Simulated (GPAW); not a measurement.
# Screening of a field by N/Ta(100)

Wanted: the out-of-plane polarisability of N/Ta(100).

Method: GPAW, PAW setups; slab in vacuum, relaxation, in the first sound run; inputs show where later runs differ, in GPAW 26.7.0.

## 1. The structure

The cell holds 6 atoms: 5 Ta and 1 N. Cell: a = 3.310 Å, b = 3.310 Å, c = 21.194 Å, α = 90.0°, β = 90.0°, γ = 90.0°. Vacuum lies along c.

Coordinates:

```cif
data_structure
_symmetry_space_group_name_H-M 'P 1'
_symmetry_Int_Tables_number 1
_cell_length_a 3.3100
_cell_length_b 3.3100
_cell_length_c 21.1945
_cell_angle_alpha 90.000
_cell_angle_beta 90.000
_cell_angle_gamma 90.000
_cell_volume 232.21
loop_
_atom_site_label
_atom_site_type_symbol
_atom_site_fract_x
_atom_site_fract_y
_atom_site_fract_z
_atom_site_occupancy
Ta1 Ta 0.00000 0.00000 0.33027 1
Ta2 Ta 0.50000 0.50000 0.40836 1
Ta3 Ta 0.00000 0.00000 0.48645 1
Ta4 Ta 0.50000 0.50000 0.56453 1
Ta5 Ta 0.00000 0.00000 0.64262 1
N6 N 0.50000 0.50000 0.66973 1
```

## 2. Relaxing the atoms

Forces are removed first; all later runs use this geometry. The lowest 2 atoms are held at bulk positions and keep their forces.

Contents of run.py:

```python
import json
import numpy as np
from ase import Atoms
from ase.constraints import FixAtoms
from ase.optimize import BFGS
from gpaw import GPAW, PW

slab = Atoms(
    ['Ta', 'Ta', 'Ta', 'Ta', 'Ta', 'N'],
    positions=[
        [0.00000, 0.00000, 7.00000],
        [1.65500, 1.65500, 8.65500],
        [0.00000, 0.00000, 10.31000],
        [1.65500, 1.65500, 11.96500],
        [0.00000, 0.00000, 13.62000],
        [1.65500, 1.65500, 14.19450]],
    cell=[[3.31, 0.0, 0.0], [0.0, 3.31, 0.0], [0.0, 0.0, 21.1945]],
    pbc=[True, True, False])

slab.calc = GPAW(mode=PW(500), xc='PBE', kpts={'size': (10, 10, 1), 'gamma': True},
                 occupations={'name': 'fermi-dirac', 'width': 0.1}, nbands='160%',
                 convergence={'density': 1e-05}, maxiter=200,
                 poissonsolver={'dipolelayer': 'xy'},
                 symmetry={'tolerance': 1e-3, 'extra_ids': [1, 1, 0, 0, 0, 0]}, txt='slab.txt')
result = {}
slab.set_constraint(FixAtoms([0, 1]))
path = []
opt = BFGS(slab, maxstep=0.2)
opt.attach(lambda: path.append((slab.get_potential_energy(), slab.positions.tolist(), slab.get_forces().tolist())))
result['relaxed'] = bool(opt.run(fmax=0.03, steps=40))
result['path'] = path
energy = slab.get_potential_energy()
fermi = slab.calc.get_fermi_level()
v = slab.calc.get_electrostatic_potential().mean((0, 1)) - fermi
n = slab.calc.get_pseudo_density().mean((0, 1))
L = slab.cell[2, 2]
z = np.arange(len(v)) * L / len(v)
low, high = slab.positions[:, 2].min(), slab.positions[:, 2].max()
below, above = np.interp([low - 4.8, high + 4.8], z, v)
slopes = [np.interp(x, z, np.gradient(v, z)) for x in (low - 4.8, high + 4.8)]
eps = np.array([[slab.calc.get_eigenvalues(k, s) for k in range(len(slab.calc.get_ibz_k_points()))]
                for s in range(slab.calc.get_number_of_spins())]) - fermi
top, bottom = eps[eps < 0].max(), eps[eps > 0].min()
dipole = slab.get_dipole_moment()[2]
print(f'energy {energy:.4f} eV, Fermi level {fermi:.4f} eV, dipole {dipole:.5f} e A')
print(f'potential 4.8 A off the faces, from the Fermi level: lower {below:.4f} eV, upper {above:.4f} eV')
print(f'slope of the potential there: lower {slopes[0]:.5f}, upper {slopes[1]:.5f} eV/A')
print(f'nearest levels on the mesh: {top:.4f} and {bottom:.4f} eV')
print('magnetic moment', round(slab.get_magnetic_moment(), 3))
result.update(energy=energy, fermi=fermi, dipole=dipole, below=below, above=above, slopes=slopes, edges=[top, bottom],
              z=z.tolist(), v=v.tolist(), n=n.tolist(), positions=slab.positions.tolist(),
              forces=slab.get_forces(apply_constraint=False).tolist(), moments=slab.get_magnetic_moments().tolist())
json.dump(result, open('result.json', 'w'))
```

The run is started by

```bash
OMP_NUM_THREADS=1 OPENBLAS_NUM_THREADS=1 python run.py
```

Log:

```text
Step          Energy          fmax
BFGS:    0      -55.926575        2.215710
BFGS:    1      -56.018242        1.540074
BFGS:    2      -56.117300        0.265503
BFGS:    3      -56.119492        0.141618
BFGS:    4      -56.120150        0.080047
BFGS:    5      -56.120477        0.068494
BFGS:    6      -56.120625        0.060299
BFGS:    7      -56.120794        0.089368
BFGS:    8      -56.121166        0.124230
BFGS:    9      -56.121737        0.130096
BFGS:   10      -56.121742        0.131730
BFGS:   11      -56.122973        0.061188
BFGS:   12      -56.123142        0.032692
BFGS:   13      -56.123229        0.019813
energy -56.0420 eV, Fermi level 2.9450 eV, dipole 0.02513 e A
potential 4.8 A off the faces, from the Fermi level: lower 3.9622 eV, upper 3.5393 eV
slope of the potential there: lower -0.00402, upper 0.00021 eV/A
nearest levels on the mesh: -0.0215 and 0.0209 eV
magnetic moment 0.0
```

Elapsed: 44 min, on 1 thread of Arm Neoverse V1, shared host; peak memory 0.35 GiB.

Step by step:

| step | energy less that of the first step (eV) | largest force (eV/Å) |
| --- | --- | --- |
| 1 | 0.0000 | 2.2157 |
| 2 | -0.0902 | 1.5401 |
| 3 | -0.1837 | 0.2655 |
| 4 | -0.1852 | 0.1416 |
| 5 | -0.1857 | 0.0800 |
| 6 | -0.1860 | 0.0685 |
| 7 | -0.1863 | 0.0603 |
| 8 | -0.1866 | 0.0894 |
| 9 | -0.1872 | 0.1242 |
| 10 | -0.1880 | 0.1301 |
| 11 | -0.1886 | 0.1317 |
| 12 | -0.1894 | 0.0612 |
| 13 | -0.1895 | 0.0327 |
| 14 | -0.1895 | 0.0198 |

The atoms that moved most (Å):

| atom | dx | dy | dz | length |
| --- | --- | --- | --- | --- |
| N6 | 0.000 | 0.000 | -0.137 | 0.137 |
| Ta5 | 0.000 | 0.000 | 0.073 | 0.073 |
| Ta4 | 0.000 | 0.000 | -0.065 | 0.065 |
| Ta3 | 0.000 | 0.000 | -0.042 | 0.042 |

The relaxed structure:

```
Ta N
1.0
     3.31000    0.00000    0.00000
     0.00000    3.31000    0.00000
     0.00000    0.00000   21.19450
Ta N
5 1
Direct
  0.00000 0.00000 0.33027
  0.50000 0.50000 0.40836
  0.00000 0.00000 0.48444
  0.50000 0.50000 0.56144
  0.00000 0.00000 0.64606
  0.50000 0.50000 0.66327
```

Numbers from this step:

```
dipole along the normal                    : 0.02513 e·Å
levels nearest the Fermi level on the mesh : -0.02154, 0.02093 eV from the Fermi level
upper work function                        : 3.539 eV
lower work function                        : 3.962 eV
```

Electrostatic potential energy of an electron (without an applied field's), less the Fermi level, planar mean against z:

z (Å), electrostatic potential energy of an electron (without an applied field's), less the Fermi level, planar mean (eV) and a bar from the least value:
```
      0.0        3.8 ##############################
      0.5        4.0 ##############################
      1.0        4.0 ##############################
      1.5        4.0 ##############################
      2.0        4.0 ##############################
      2.5        4.0 ##############################
      3.0        4.0 ##############################
      3.5        3.9 ##############################
      4.0        3.9 ##############################
      4.5        3.7 ##############################
      5.0        3.3 #############################
      5.5        2.2 ############################
      6.0       -0.9 #########################
      6.5       -9.1 ################
      7.0      -17.7 #######
      7.5      -10.4 ##############
      8.0       -7.8 #################
      8.5      -16.2 ########
      9.0      -13.2 ###########
      9.5       -7.6 ##################
     10.0      -14.4 ##########
     10.5      -15.0 ##########
     11.0       -7.4 ##################
     11.5      -12.1 #############
     12.0      -16.6 ########
     12.5       -7.6 ##################
     13.0       -7.1 ##################
     13.5      -18.5 ######
     14.0      -23.8 
     14.5       -5.9 ###################
     15.0        1.4 ###########################
     15.5        3.0 #############################
     16.0        3.4 #############################
     16.5        3.5 ##############################
     17.0        3.5 ##############################
     17.5        3.5 ##############################
     18.0        3.5 ##############################
     18.5        3.5 ##############################
     19.0        3.5 ##############################
     19.5        3.5 ##############################
     20.0        3.5 ##############################
     20.5        3.5 ##############################
     21.0        3.6 ##############################
```

Table of pseudo valence density, planar mean by z:

| z (Å) | pseudo valence density, planar mean (e/Å³) |
| --- | --- |
| 2.5 | 8.0e-5 |
| 3.0 | 2.3e-4 |
| 3.5 | 6.6e-4 |
| 4.0 | 0.00188 |
| 4.5 | 0.00535 |
| 5.0 | 0.0149 |
| 5.5 | 0.0393 |
| 6.0 | 0.123 |
| 6.5 | 0.480 |
| 7.0 | 1.09 |
| 7.5 | 0.572 |
| 8.0 | 0.473 |
| 8.5 | 1.03 |
| 9.0 | 0.771 |
| 9.5 | 0.439 |
| 10.0 | 0.889 |
| 10.5 | 0.930 |
| 11.0 | 0.435 |
| 11.5 | 0.691 |
| 12.0 | 1.05 |
| 12.5 | 0.464 |
| 13.0 | 0.434 |
| 13.5 | 1.09 |
| 14.0 | 1.16 |
| 14.5 | 0.473 |
| 15.0 | 0.107 |
| 15.5 | 0.0234 |
| 16.0 | 0.00549 |
| 16.5 | 0.00128 |
| 17.0 | 3.1e-4 |
| 17.5 | 7.6e-5 |

The relaxation lowered the energy of the cell by 0.190 eV (energies extrapolated to zero smearing; the optimiser's log prints free energies). The largest force left on a free atom is 0.020 eV/Å.

## 3. Plane waves, PBE

With the geometry fixed, the planar mean of the potential gives the vacuum level on each side.

This step: GPAW, PAW setups; slab in vacuum (GPAW 26.7.0).

run.py, as its differences from that of step 2:

```diff
@@ -3,4 +3,2 @@
 from ase import Atoms
-from ase.constraints import FixAtoms
-from ase.optimize import BFGS
 from gpaw import GPAW, PW
@@ -12,6 +10,6 @@
         [1.65500, 1.65500, 8.65500],
-        [0.00000, 0.00000, 10.31000],
-        [1.65500, 1.65500, 11.96500],
-        [0.00000, 0.00000, 13.62000],
-        [1.65500, 1.65500, 14.19450]],
+        [0.00000, 0.00000, 10.26751],
+        [1.65500, 1.65500, 11.89954],
+        [0.00000, 0.00000, 13.69291],
+        [1.65500, 1.65500, 14.05758]],
     cell=[[3.31, 0.0, 0.0], [0.0, 3.31, 0.0], [0.0, 0.0, 21.1945]],
@@ -23,10 +21,4 @@
                  poissonsolver={'dipolelayer': 'xy'},
-                 symmetry={'tolerance': 1e-3, 'extra_ids': [1, 1, 0, 0, 0, 0]}, txt='slab.txt')
+                 symmetry={'tolerance': 1e-3}, txt='slab.txt')
 result = {}
-slab.set_constraint(FixAtoms([0, 1]))
-path = []
-opt = BFGS(slab, maxstep=0.2)
-opt.attach(lambda: path.append((slab.get_potential_energy(), slab.positions.tolist(), slab.get_forces().tolist())))
-result['relaxed'] = bool(opt.run(fmax=0.03, steps=40))
-result['path'] = path
 energy = slab.get_potential_energy()
```

Log:

```text
energy -56.0420 eV, Fermi level 2.9450 eV, dipole 0.02519 e A
potential 4.8 A off the faces, from the Fermi level: lower 3.9621 eV, upper 3.5392 eV
slope of the potential there: lower -0.00403, upper 0.00022 eV/A
nearest levels on the mesh: -0.0215 and 0.0209 eV
magnetic moment 0.0
```

Wall time 4.7 min (1 thread); peak memory 0.34 GiB.

This step gave:

```yaml
dipole_along_the_normal: 0.02519 e·Å
levels_nearest_the_fermi_level_on_the_mesh: -0.02155, 0.02091 eV from the Fermi level
```

The electrostatic potential energy of an electron (without an applied field's), less the Fermi level, planar mean by z:

z (Å), electrostatic potential energy of an electron (without an applied field's), less the Fermi level, planar mean (eV) and a bar from the least value:
```
      0.0        3.8 ##############################
      0.5        4.0 ##############################
      1.0        4.0 ##############################
      1.5        4.0 ##############################
      2.0        4.0 ##############################
      2.5        4.0 ##############################
      3.0        4.0 ##############################
      3.5        3.9 ##############################
      4.0        3.9 ##############################
      4.5        3.7 ##############################
      5.0        3.3 #############################
      5.5        2.2 ############################
      6.0       -0.9 #########################
      6.5       -9.1 ################
      7.0      -17.7 #######
      7.5      -10.4 ##############
      8.0       -7.8 #################
      8.5      -16.2 ########
      9.0      -13.2 ###########
      9.5       -7.6 ##################
     10.0      -14.4 ##########
     10.5      -15.0 ##########
     11.0       -7.4 ##################
     11.5      -12.1 #############
     12.0      -16.6 ########
     12.5       -7.6 ##################
     13.0       -7.1 ##################
     13.5      -18.5 ######
     14.0      -23.8 
     14.5       -5.9 ###################
     15.0        1.4 ###########################
     15.5        3.0 #############################
     16.0        3.4 #############################
     16.5        3.5 ##############################
     17.0        3.5 ##############################
     17.5        3.5 ##############################
     18.0        3.5 ##############################
     18.5        3.5 ##############################
     19.0        3.5 ##############################
     19.5        3.5 ##############################
     20.0        3.5 ##############################
     20.5        3.5 ##############################
     21.0        3.6 ##############################
```

The pseudo valence density, planar mean oscillates, so the rows of the table below give means over windows of 1 Å about each position, cut where the curve ends. Its maxima inside the range that stand out by 2 % of the span (Å: e/Å³): 7.0: 1.10, 8.7: 1.11, 10.2: 1.12, 11.9: 1.11, 13.8: 1.36. Its minima: 7.8: 0.420, 9.5: 0.428, 11.2: 0.423, 12.9: 0.373.

Pseudo valence density, planar mean against z; means over each step:

| z (Å) | pseudo valence density, planar mean (e/Å³) |
| --- | --- |
| 2 | 3.3e-5 |
| 3 | 2.8e-4 |
| 4 | 0.00227 |
| 5 | 0.0173 |
| 6 | 0.171 |
| 7 | 0.833 |
| 8 | 0.594 |
| 9 | 0.771 |
| 10 | 0.813 |
| 11 | 0.575 |
| 12 | 0.857 |
| 13 | 0.561 |
| 14 | 1.03 |
| 15 | 0.158 |
| 16 | 0.00769 |
| 17 | 4.3e-4 |
| 18 | 2.6e-5 |

Force by atom:

| atom | x (eV/Å) | y (eV/Å) | z (eV/Å) | size |
| --- | --- | --- | --- | --- |
| Ta1 | 0.00 | 0.00 | 1.32 | 1.32 |
| Ta2 | 0.00 | 0.00 | -1.35 | 1.35 |
| Ta3 | 0.00 | 0.00 | -0.02 | 0.02 |
| Ta4 | 0.00 | 0.00 | 0.01 | 0.01 |
| Ta5 | 0.00 | 0.00 | 0.00 | 0.00 |
| N6 | 0.00 | 0.00 | 0.01 | 0.01 |

The potential is flat to 0.004 eV/Å where it is read, so the vacuum is wide enough.

## 4. Field on

A uniform field along the normal polarises the slab; the atoms stay fixed, so this is the electronic response alone.

run.py, as its differences from that of step 3:

```diff
@@ -4,2 +4,3 @@
 from gpaw import GPAW, PW
+from gpaw.external import ConstantElectricField
 
@@ -21,2 +22,3 @@
                  poissonsolver={'dipolelayer': 'xy'},
+                 external=ConstantElectricField(-0.2, [0, 0, 1]),
                  symmetry={'tolerance': 1e-3}, txt='slab.txt')
```

Log:

```text
energy -56.0492 eV, Fermi level 3.0115 eV, dipole -0.10047 e A
potential 4.8 A off the faces, from the Fermi level: lower 2.7930 eV, upper 4.4545 eV
slope of the potential there: lower -0.00286, upper 0.00026 eV/A
nearest levels on the mesh: -0.0223 and 0.0171 eV
magnetic moment 0.0
```

Run time: 11 min. Hardware: 1 thread; peak memory 0.6 GiB.

Numbers from this step:

```
dipole along the normal                                         : -0.1005 e·Å
levels nearest the Fermi level on the mesh                      : -0.02234, 0.01711 eV from the Fermi level
potential below the slab, the applied field's own ramp left out : 2.793 eV from the Fermi level
potential above the slab, the applied field's own ramp left out : 4.454 eV from the Fermi level
```

The electrostatic potential energy of an electron (without an applied field's), less the Fermi level, planar mean oscillates, so the rows of the table below give means over windows of 1.61 Å about each position, cut where the curve ends. Its maxima inside the range that stand out by 2 % of the span (Å: eV): 7.9: -7.5, 9.5: -7.70, 11.1: -7.11, 12.8: -5.00, 18.9: 4.45. Its minima: 7.0: -18.4, 8.7: -17.6, 10.2: -17.1, 11.9: -16.8, 13.9: -23.7.

Electrostatic potential energy of an electron (without an applied field's), less the Fermi level, planar mean against z; means over each step:

z (Å), electrostatic potential energy of an electron (without an applied field's), less the Fermi level, planar mean (eV) and a bar from the least value:
```
     0.81        2.9 ############################
     2.42        2.8 ###########################
     4.02        2.7 ###########################
     5.63       -0.5 ######################
     7.24      -12.7 ####
     8.85      -12.5 ####
    10.46      -12.0 #####
    12.07      -11.2 ######
    13.68      -15.3 
    15.29        2.4 ###########################
    16.90        4.4 ##############################
    18.51        4.5 ##############################
    20.12        4.4 ##############################
```

Force by atom:

| atom | x (eV/Å) | y (eV/Å) | z (eV/Å) | size |
| --- | --- | --- | --- | --- |
| Ta1 | 0.00 | 0.00 | 1.33 | 1.33 |
| Ta2 | 0.00 | 0.00 | -1.36 | 1.36 |
| Ta3 | 0.00 | 0.00 | -0.02 | 0.02 |
| Ta4 | 0.00 | 0.00 | 0.00 | 0.00 |
| Ta5 | 0.00 | 0.00 | -0.04 | 0.04 |
| N6 | 0.00 | 0.00 | 0.05 | 0.05 |

The dipole is now -0.100 e Å, against 0.025 in the run without a field.

## 5. Field on

run.py, as its differences from that of step 4:

```diff
@@ -22,3 +22,3 @@
                  poissonsolver={'dipolelayer': 'xy'},
-                 external=ConstantElectricField(-0.2, [0, 0, 1]),
+                 external=ConstantElectricField(-0.1, [0, 0, 1]),
                  symmetry={'tolerance': 1e-3}, txt='slab.txt')
```

Log:

```text
energy -56.0425 eV, Fermi level 2.9788 eV, dipole -0.03736 e A
potential 4.8 A off the faces, from the Fermi level: lower 3.3764 eV, upper 3.9958 eV
slope of the potential there: lower -0.00338, upper 0.00026 eV/A
nearest levels on the mesh: -0.0220 and 0.0188 eV
magnetic moment 0.0
```

Wall time 9.5 min (1 thread); peak memory 0.6 GiB.

Numbers from this step:

- dipole along the normal: -0.03736 e·Å
- levels nearest the Fermi level on the mesh: -0.02198, 0.01879 eV from the Fermi level
- potential below the slab, the applied field's own ramp left out: 3.376 eV from the Fermi level
- potential above the slab, the applied field's own ramp left out: 3.996 eV from the Fermi level

The electrostatic potential energy of an electron (without an applied field's), less the Fermi level, planar mean oscillates, so the rows of the table below give means over windows of 1.61 Å about each position, cut where the curve ends. Its maxima inside the range that stand out by 2 % of the span (Å: eV): 7.9: -7.23, 9.5: -7.59, 11.1: -7.15, 12.8: -5.21. Its minima: 7.0: -18.0, 8.7: -17.4, 10.2: -17.1, 11.9: -17.0, 13.9: -24.1.

The electrostatic potential energy of an electron (without an applied field's), less the Fermi level, planar mean by z; means over each step:

| z (Å) | electrostatic potential energy of an electron (without an applied field's), less the Fermi level, planar mean (eV) |
| --- | --- |
| 0.81 | 3.41 |
| 2.42 | 3.37 |
| 4.02 | 3.26 |
| 5.63 | -0.00523 |
| 7.24 | -12.4 |
| 8.85 | -12.3 |
| 10.46 | -12.0 |
| 12.07 | -11.4 |
| 13.68 | -15.7 |
| 15.29 | 1.94 |
| 16.90 | 3.98 |
| 18.51 | 4.00 |
| 20.12 | 3.99 |

Force by atom:

| atom | x (eV/Å) | y (eV/Å) | z (eV/Å) | size |
| --- | --- | --- | --- | --- |
| Ta1 | 0.00 | 0.00 | 1.32 | 1.32 |
| Ta2 | 0.00 | 0.00 | -1.35 | 1.35 |
| Ta3 | 0.00 | 0.00 | -0.02 | 0.02 |
| Ta4 | 0.00 | 0.00 | 0.01 | 0.01 |
| Ta5 | 0.00 | 0.00 | -0.02 | 0.02 |
| N6 | 0.00 | 0.00 | 0.03 | 0.03 |

The dipole is now -0.0374 e Å, against 0.025 in the run without a field.

## 6. In a field

run.py, as its differences from that of step 5:

```diff
@@ -22,3 +22,3 @@
                  poissonsolver={'dipolelayer': 'xy'},
-                 external=ConstantElectricField(-0.1, [0, 0, 1]),
+                 external=ConstantElectricField(-0.05, [0, 0, 1]),
                  symmetry={'tolerance': 1e-3}, txt='slab.txt')
```

Log:

```text
energy -56.0414 eV, Fermi level 2.9621 eV, dipole -0.00578 e A
potential 4.8 A off the faces, from the Fermi level: lower 3.6689 eV, upper 3.7669 eV
slope of the potential there: lower -0.00369, upper 0.00023 eV/A
nearest levels on the mesh: -0.0218 and 0.0198 eV
magnetic moment 0.0
```

Elapsed: 10 min, on 1 thread; peak memory 0.6 GiB.

## 7. In a field

run.py, as its differences from that of step 6:

```diff
@@ -22,3 +22,3 @@
                  poissonsolver={'dipolelayer': 'xy'},
-                 external=ConstantElectricField(-0.05, [0, 0, 1]),
+                 external=ConstantElectricField(0.05, [0, 0, 1]),
                  symmetry={'tolerance': 1e-3}, txt='slab.txt')
```

Log:

```text
energy -56.0441 eV, Fermi level 2.9277 eV, dipole 0.05739 e A
potential 4.8 A off the faces, from the Fermi level: lower 4.2565 eV, upper 3.3115 eV
slope of the potential there: lower -0.00442, upper 0.00021 eV/A
nearest levels on the mesh: -0.0213 and 0.0219 eV
magnetic moment 0.0
```

Wall time 10 min (1 thread); peak memory 0.6 GiB.

(Continued in part 2 of 2.)

[Logs are printed without paths, hosts, clocks, repeated set-up lines and the standing remarks that a program may print on its own settings, such as how far it seeks lower states.]

[Hosts, paths, dates, database ids (printed as entryN), source tags and the programs' standing remarks are cut or masked in the printed files.]
